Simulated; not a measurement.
# What other settings do to the phonons of SnTeS monolayer, Janus, part 2 of 2

Which inputs matter for the phonons of SnTeS monolayer, Janus, and which break the run?

DFT PBE, scalar-relativistic, plane waves, PAW.

So far, highest frequency on the path or at a solved wavevector (cm⁻¹): step 3 (response at finite wavevector) 285.

## (6) Test: Gaussian smearing 0.01 eV

The change under test: Gaussian smearing 0.01 eV. Smearing changes how the states near the Fermi level or the gap screen a displacement. Against the base run the input also has a 2×2×1 q mesh.

Contents of input.yaml:

```yaml
crystal:
  lattice:
    - [3.895944407, 0.0, 0.0]
    - [-1.9479722035, 3.3739868282, 0.0]
    - [0.0, 0.0, 30.0]
  atoms:
    - { symbol: Sn, position: [0.0, 0.0, 0.3374499335] }
    - { symbol: S, position: [0.3333333333, 0.6666666667, 0.3848248903] }
    - { symbol: Te, position: [0.6666666667, 0.3333333333, 0.2743918429] }
  periodic: [true, true, false]
kpoints:
  mp_grid: { grid: [12, 12, 1] }
hamiltonian:
  xc: pbe
scf:
  occupations: { method: gaussian, width: 0.01 }
output:
  eigenvalues: true
phonons:
  method: dfpt
  qmesh: [2, 2, 1]
  temperatures: { t_max: 1000, t_step: 50 }
  qpath:
    path:
      - [0.0, 0.0, 0.0]
      - [0.5, 0.0, 0.0]
      - [0.33333333, 0.33333333, 0.0]
      - [0.0, 0.0, 0.0]
    npoints: 10
```

The run is started by

```bash
dft run input.yaml --threads 8 --pin off --max-ram 14336MiB --backend cpu --events-out ev --progress --plain --runs-dir out
```

Numbers of over 12 decimals in the logs are rounded to 6 here.

The program printed:

```text
Engine: dft, aarch64-unknown-linux-gnu
Pseudopotentials: kind: paw
Pseudopotential: Sn, paw, valence charge 14, recommended cutoff 420 eV (normal), Sn.paw
Pseudopotential: S, paw, valence charge 6, recommended cutoff 420 eV (normal), S.paw
Pseudopotential: Te, paw, valence charge 16, recommended cutoff 420 eV (normal), Te.paw
Functional definition: PBE
  parameter kappa = 0.804
  parameter beta = 0.066725
  exchange = pbe_x(kappa = kappa, mu = beta*pi^2/3)
  correlation = pbe_c(beta = beta)
Crystal: 3 atoms, lattice volume = 394.346 Å³
Basis set: ecut = 420 eV, 7805 PW (Γ), exchange–correlation on 54×54×432 points (8 copies of the dense FFT grid, shifted against one another)
Bands: 22, of which v1, the nominal top of the filled ones, is band 18 counted from 1 (17 counted from 0)
Symmetry: 6 space group operations
k-points: 19 of 144 (time reversal used)
Non-local potential: Sn, projectors of the file, l = 0: 2, l = 1: 2, l = 2: 2, l = 3: 2
Non-local potential: S, projectors of the file, l = 0: 2, l = 1: 2, l = 2: 2
Non-local potential: Te, projectors of the file, l = 0: 2, l = 1: 2, l = 2: 2, l = 3: 2
PAW form: soft (Blöchl's): semilocal exchange-correlation on the pseudo side does not see the compensation charge
PAW one-centre angular grid: Sn, 590 points (default); XC on 64 Gauss nodes
PAW one-centre angular grid: S, 110 points (default); XC on 64 Gauss nodes
PAW one-centre angular grid: Te, 590 points (default); XC on 64 Gauss nodes
Initial density: superposition of atomic densities (neutral atoms: chi_scale 0, normalization atom), corrected by the library's trained network
Initial wavefunctions: pseudopotential atomic-orbital guess
Functional: x = pbe(κ = 0.804, μ = 0.219515), c = pbe(β = 0.066725)
SCF iter   1: F=—  HF=-13906.691728 eV  |F-HF|=—  |Δ(HF+E_count)|=         —  Δρ=2.27e-3  dr2=2.68e-1  ethr=1.77e-3  ⟨swp⟩=17.1  Hψ=3629  notcnv=0
preconditioner: auto → LDOS  [insulator: Δε(μ)=0.074 eV  Ē_g=8.574 eV  σ=0.010 eV  W_gap=0.83  n_scr=16 (ndim 8)  ℏωp=7.5 eV  f_vac=0.757  D(μ)=2.94/eV (n_scr^D=10)  ε∞_Penn≈1.8  β→1.0]
SCF iter   2: F=—  HF=-13906.674205 eV  |F-HF|=—  |Δ(HF+E_count)|=   1.75e-2  Δρ=9.93e-4  dr2=4.79e-2  ethr=7.43e-4  ⟨swp⟩=2.4  Hψ=653  notcnv=0  defer=3
SCF iter   3: F=—  HF=-13906.670224 eV  |F-HF|=—  |Δ(HF+E_count)|=   3.98e-3  Δρ=6.17e-4  dr2=7.95e-3  ethr=1.33e-4  ⟨swp⟩=3.2  Hψ=680  notcnv=0  defer=3
SCF iter   4: F=—  HF=-13906.669601 eV  |F-HF|=—  |Δ(HF+E_count)|=   6.23e-4  Δρ=2.73e-4  dr2=6.09e-4  ethr=2.21e-5  ⟨swp⟩=4.5  Hψ=1012  notcnv=0  defer=3
SCF iter   5: F=—  HF=-13906.669555 eV  |F-HF|=—  |Δ(HF+E_count)|=   4.62e-5  Δρ=7.51e-5  dr2=2.92e-5  ethr=1.69e-6  ⟨swp⟩=2.7  Hψ=866  notcnv=0  defer=3
SCF iter   6: F=—  HF=-13906.669553 eV  |F-HF|=—  |Δ(HF+E_count)|=   2.31e-6  Δρ=2.76e-5  dr2=8.35e-6  ethr=8.10e-8  ⟨swp⟩=3.0  Hψ=892  notcnv=0  defer=3
SCF iter   7: F=—  HF=-13906.669553 eV  |F-HF|=—  |Δ(HF+E_count)|=   3.23e-8  Δρ=9.78e-6  dr2=5.58e-7  ethr=2.32e-8  ⟨swp⟩=2.7  Hψ=555  notcnv=0  defer=3
SCF iter   8: F=—  HF=-13906.669600 eV  |F-HF|=—  |Δ(HF+E_count)|=   4.71e-5  Δρ=2.24e-6  dr2=2.10e-8  ethr=1.55e-9  ⟨swp⟩=3.0  Hψ=903  notcnv=0  defer=3
SCF iter   9: F=—  HF=-13906.669600 eV  |F-HF|=—  |Δ(HF+E_count)|=   7.00e-8  Δρ=7.47e-7  dr2=2.46e-9  ethr=5.84e-11  ⟨swp⟩=3.2  Hψ=802  notcnv=0  defer=3
SCF iter  10: F=—  HF=-13906.669600 eV  |F-HF|=—  |Δ(HF+E_count)|=   1.40e-8  Δρ=2.30e-7  dr2=1.43e-10  ethr=6.83e-12  ⟨swp⟩=2.9  Hψ=854  notcnv=0  defer=3
SCF iter  11: F=—  HF=-13906.669600 eV  |F-HF|=—  |Δ(HF+E_count)|=   2.24e-9  Δρ=7.44e-8  dr2=3.94e-11  ethr=1.00e-12  ⟨swp⟩=2.9  Hψ=822  notcnv=0  defer=3
SCF iter  12: F=-13906.669600 eV  HF=-13906.669600 eV  |F-HF|=8.00e-11  |Δ(HF+E_count)|=  6.08e-10  Δρ=2.38e-8  dr2=3.78e-12  ethr=1.00e-12  ⟨swp⟩=9.9  Hψ=2802  notcnv=0
SCF 1 converged in 12 iterations: F = -13906.669600 eV  dr2 = 3.78e-12
[...]
phonons: the bands overlap, so this run is a metal and interpolates without the dipole-dipole term. If the crystal is really an insulator or semiconductor, its LO-TO splitting is missing
NSCF: frozen V_eff on 19 k-points
NSCF: frozen V_eff on 43 k-points
DFPT response loops at q = (0, 0, 0) (fractional): preconditioner auto → none (partly filled bands, converged f_vac=0.758); β = 0.50; Broyden in place of MSR1
NSCF: frozen V_eff on 86 k-points
DFPT response loops at q = (0, -0.5, 0) (fractional): mixed as the last ones told, above
```

The job ended after 60 s (8 threads of Arm Neoverse V2, shared host; peak memory 1.9 GiB).

The run was cut off at the time limit after its SCF cycle had converged; no result of it is taken.

The program's message: “Warning: RAYON”

## (7) What came out

```yaml
highest_optical_mode_at_the_zone_centre_no_lo_to_term_base: 285 cm⁻¹
lowest_optical_zone_centre_mode_base: 85.4 cm⁻¹
```

**Reading.** With Raman on, field off the run was refused at the start: Raman tensors without the field response. With listed wavevectors the run was stopped at its time limit after 128 s, which says nothing on the setting. With Gaussian smearing 0.01 eV the run was stopped at its time limit after 60 s, which says nothing on the setting. With no gap, or one that is small against the smearing, the frequencies hang on the k mesh and the smearing, most of all near Kohn anomalies. In a sheet or slab the interpolated bending branch near Γ is rough, since the rotational sum rule isn't imposed. A semilocal functional can close a gap that the real compound would have, so the metallic treatment may be an artefact of the level. Spin-orbit coupling is left out, which can matter for the heavy elements here. The starting cell was built on a prototype and not taken from a measurement. These are harmonic frequencies at zero temperature: anharmonic shifts, linewidths and thermal expansion are left out.

[Logs are printed without paths, hosts, clocks, repeated set-up lines and the standing remarks that a program may print on its own settings, such as how far it seeks lower states.]

[Hosts, paths, dates, database ids (printed as entryN), source tags and the programs' standing remarks are cut or masked in the printed files.]
